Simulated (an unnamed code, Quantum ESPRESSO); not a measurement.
# Evanescent states of SrZrO3, cubic perovskite type, lattice constant set to 4.117 Å, part 3 of 4

Aim: how fast states decay in the gap of SrZrO3, cubic perovskite type, lattice constant set to 4.117 Å.

Quantum ESPRESSO 7.5; plane-wave DFT, LDA, GBRV ultrasoft pseudopotentials; cross-check by the unnamed code with PAW datasets.

So far. Step 2 (Ground state): The run needed 10 iterations to bring the estimated error under 1e-09 Ry.

The structure was built from a prototype and need not be the compound's stable phase.

### Step 3. Complex bands with pwcond.x (continued)

Level of this step: complex band structure by pwcond; plane-wave DFT, LDA, GBRV ultrasoft pseudopotentials (Quantum ESPRESSO).

K across = (1/4, 0) in the cell's reciprocal vectors; values within 0.0025 1/Å of each other count once, columns are sorted by size at each energy, a dash where no further value was kept. Im kz of the slowest decaying states against energy, zero at the highest filled level of the SCF mesh:

| energy (eV) | decay 1 (Å⁻¹) | decay 2 (Å⁻¹) | decay 3 (Å⁻¹) |
| --- | --- | --- | --- |
| -2.04 | 0.514 | 0.588 | 1.02 |
| -1.87 | 0.059 | 0.223 | 0.479 |
| -1.53 | 0.024 | 0.053 | 0.377 |
| -1.36 | 0.15 | 0.226 | 0.534 |
| -1.02 | 0.008 | 0.383 | 0.433 |
| -0.85 | 0.459 | 0.486 | 0.532 |
| -0.68 | 0.446 | 0.525 | 0.53 |
| -0.34 | 0.033 | 0.355 | 0.579 |
| -0.17 | 0.11 | 0.23 | 0.4 |
| 0.00 | 0.148 | 0.284 | 0.428 |
| 0.17 | 0.176 | 0.313 | 0.448 |
| 0.34 | 0.199 | 0.331 | 0.463 |
| 0.68 | 0.233 | 0.35 | 0.481 |
| 0.85 | 0.247 | 0.354 | 0.487 |
| 1.02 | 0.259 | 0.355 | 0.49 |
| 1.36 | 0.279 | 0.351 | 0.492 |
| 1.53 | 0.288 | 0.346 | 0.491 |
| 1.87 | 0.302 | 0.33 | 0.485 |
| 2.04 | 0.308 | 0.319 | 0.481 |
| 2.21 | 0.306 | 0.313 | 0.474 |
| 2.55 | 0.273 | 0.321 | 0.459 |
| 2.72 | 0.252 | 0.324 | 0.449 |
| 3.06 | 0.196 | 0.329 | 0.424 |
| 3.23 | 0.156 | 0.331 | 0.41 |
| 3.57 | 0.333 | 0.374 | 0.58 |
| 3.74 | 0.334 | 0.352 | 0.558 |
| 3.91 | 0.326 | 0.334 | 0.533 |
| 4.25 | 0.257 | 0.332 | 0.473 |
| 4.42 | 0.203 | 0.33 | 0.448 |
| 4.76 | 0.215 | 0.32 | 0.379 |
| 4.93 | 0.157 | 0.212 | 0.312 |

### Step 4. Complex bands with pwcond.x, with ewind = 6.0 and epsproj = 1e-07

A sensitivity test on the input.

cbs.w.in reads:

```
&inputcond
  outdir = './out'
  prefixl = 'scf'
  band_file = 'cbs.w'
  ikind = 0
  ewind = 6.0
  epsproj = 1e-07
  nz1 = 7
  energy0 = 4.93
  denergy = -0.17
/
4
  0.00000000 0.00000000 1.00000000
  0.50000000 0.00000000 1.00000000
  0.50000000 0.50000000 1.00000000
  0.25000000 0.00000000 1.00000000
42
```

Started as:

```bash
$ OMP_NUM_THREADS=1 mpirun -n 2 pwcond.x -in cbs.w.in > cbs.w.out
```

Output:

```text
[banner, memory and clock lines left out]
Program PWCOND v.7.5 starts
[citation notice left out]

[...]
./out/scf.save/

[...]
negative rho (up, down):  1.322E-01 0.000E+00
     Reading collected, re-writing distributed wavefunctions

===== INPUT FILE containing the left lead =====

     GEOMETRY:

     lattice parameter (alat)  =       7.7800  a.u.
     the volume                =     470.9114 (a.u.)^3
     the cross section         =      60.5284 (a.u.)^2
     l of the unit cell        =       1.0000 (alat)
     number of atoms/cell      =            5
     number of atomic types    =            3

     crystal axes: (cart. coord. in units of alat)
               a(1) = (  1.0000  0.0000  0.0000 )
               a(2) = (  0.0000  1.0000  0.0000 )
               a(3) = (  0.0000  0.0000  1.0000 )

   Cartesian axes

     site n.     atom                  positions (alat units)
          1        Sr     tau(  1)=(  0.0000  0.0000  1.0000  )
          2        O      tau(  2)=(  0.5000  0.5000  1.0000  )
          3        Zr     tau(  3)=(  0.5000  0.5000  0.5000  )
          4        O      tau(  4)=(  0.5000  0.0000  0.5000  )
          5        O      tau(  5)=(  0.0000  0.5000  0.5000  )

     nr1s                      =           32
     nr2s                      =           32
     nr3s                      =           32
     nr1sx                     =           32
     nr2sx                     =           32
     nr3sx                     =           32
     nr1                       =           36
     nr2                       =           36
     nr3                       =           36
     nr1x                      =           36
     nr2x                      =           36
     nr3x                      =           36

 _______________________________
  Radii of nonlocal spheres:

     type       ibeta     ang. mom.          radius (alat units)
       Sr         1         0                    0.2188
       Sr         2         0                    0.2188
       Sr         3         1                    0.2188
       Sr         4         1                    0.2188
       Sr         5         2                    0.2188
       Sr         6         2                    0.2188
       O          1         0                    0.1610
       O          2         0                    0.1610
       O          3         1                    0.1610
       O          4         1                    0.1610
       O          5         2                    0.1610
       Zr         1         0                    0.2868
       Zr         2         0                    0.2868
       Zr         3         1                    0.2868
       Zr         4         1                    0.2868
       Zr         5         2                    0.2868
       Zr         6         2                    0.2868
----- General information -----

----- Complex band structure calculation -----

     nrx                       =           32
     nry                       =           32
     nz1                       =            7

     energy0               =         4.9E+00
     denergy               =        -1.7E-01
     nenergy               =         42
     ecut2d                =         4.0E+01
     ewind                 =         6.0E+00
     epsproj               =         1.0E-07

     number of k_|| points=    4
                       cryst. coord.
        k(    1) = (   0.0000000   0.0000000), wk =   0.2500000
        k(    2) = (   0.5000000   0.0000000), wk =   0.2500000
        k(    3) = (   0.5000000   0.5000000), wk =   0.2500000
        k(    4) = (   0.2500000   0.0000000), wk =   0.2500000
----- Information about left lead -----

     nocros                   =           31
     noins                    =           44
     norb                     =          106
     norbf                    =          106
     nrz                      =           32

      iorb      type   ibeta   ang. mom.   m       position (alat)
        1        1       1        0        1   taunew(   1)=(  0.0000  0.0000  0.0000)
        2        1       2        0        1   taunew(   2)=(  0.0000  0.0000  0.0000)
[...]
106        2       5        2        5   taunew( 106)=(  0.5000  0.5000  1.0000)
 ngper, shell number =          193          29
 ngper, n2d =          193         193
---  E-Ef =    4.9300000  k =    0.0000000   0.0000000
---  ie =          1  ik =          1
 Nchannels of the left tip =            5
 Right moving states:
   k1(2pi/a)   k2(2pi/a)   E-Ef (eV)
   0.0552551   0.0000000   4.9300000
   0.0594420   0.0000000   4.9300000
   0.1388055   0.0000000   4.9300000
   0.2962807  -0.0000000   4.9300000
   0.2962807  -0.0000000   4.9300000
 Left moving states:
   k1(2pi/a)   k2(2pi/a)   E-Ef (eV)
  -0.0552551   0.0000000   4.9300000
  -0.0594420   0.0000000   4.9300000
  -0.1388056   0.0000000   4.9300000
  -0.2962807  -0.0000000   4.9300000
  -0.2962807  -0.0000000   4.9300000

---  E-Ef =    4.7600000  k =    0.0000000   0.0000000
---  ie =          2  ik =          1
 Nchannels of the left tip =            3
 Right moving states:
   k1(2pi/a)   k2(2pi/a)   E-Ef (eV)
   0.1031406   0.0000000   4.7600000
   0.2750827  -0.0000000   4.7600000
   0.2750827  -0.0000000   4.7600000
 Left moving states:
   k1(2pi/a)   k2(2pi/a)   E-Ef (eV)
  -0.1031407   0.0000000   4.7600000
  -0.2750827  -0.0000000   4.7600000
  -0.2750827  -0.0000000   4.7600000
[... further energies and points left out ...]
---  E-Ef =   -1.8700000  k =    0.2500000   0.0000000
---  ie =         41  ik =          4
 Nchannels of the left tip =            2
 Right moving states:
   k1(2pi/a)   k2(2pi/a)   E-Ef (eV)
  -0.1345038   0.0000000  -1.8700000
  -0.2295044   0.0000000  -1.8700000
 Left moving states:
   k1(2pi/a)   k2(2pi/a)   E-Ef (eV)
   0.1345043   0.0000000  -1.8700000
   0.2295044   0.0000000  -1.8700000

---  E-Ef =   -2.0400000  k =    0.2500000   0.0000000
---  ie =         42  ik =          4
 Nchannels of the left tip =            4
 Right moving states:
   k1(2pi/a)   k2(2pi/a)   E-Ef (eV)
  -0.0444692   0.0000000  -2.0400000
  -0.1631989   0.0000000  -2.0400000
  -0.1793863   0.0000000  -2.0400000
  -0.3110547   0.0000000  -2.0400000
 Left moving states:
   k1(2pi/a)   k2(2pi/a)   E-Ef (eV)
   0.0444691   0.0000000  -2.0400000
   0.1631989   0.0000000  -2.0400000
   0.1793866   0.0000000  -2.0400000
   0.3110547   0.0000000  -2.0400000

[...]
```

Beside the run it was changed from:

| quantity | this run | unchanged run | difference |
| --- | --- | --- | --- |
| peak of the smallest κ at the zone centre (Å⁻¹) | 0.287 | 0.287 | 0 |
| peak of the smallest κ at (1/2, 0) (Å⁻¹) | 0.322 | 0.322 | 0 |

The physical values in this table stay within 0.05 %.

[end of part 3 of 4]

[Logs are printed without paths, hosts, clocks, repeated set-up lines and the standing remarks that a program may print on its own settings, such as how far it seeks lower states.]

[Hosts, paths, dates, database ids (printed as entryN), source tags and the programs' standing remarks are cut or masked in the printed files.]

[Maps of the electrostatic potential energy from the unnamed code leave out the sawtooth potential of an applied field or a dipole correction, so their vacuum need not be flat; planar profiles and work functions include it.]
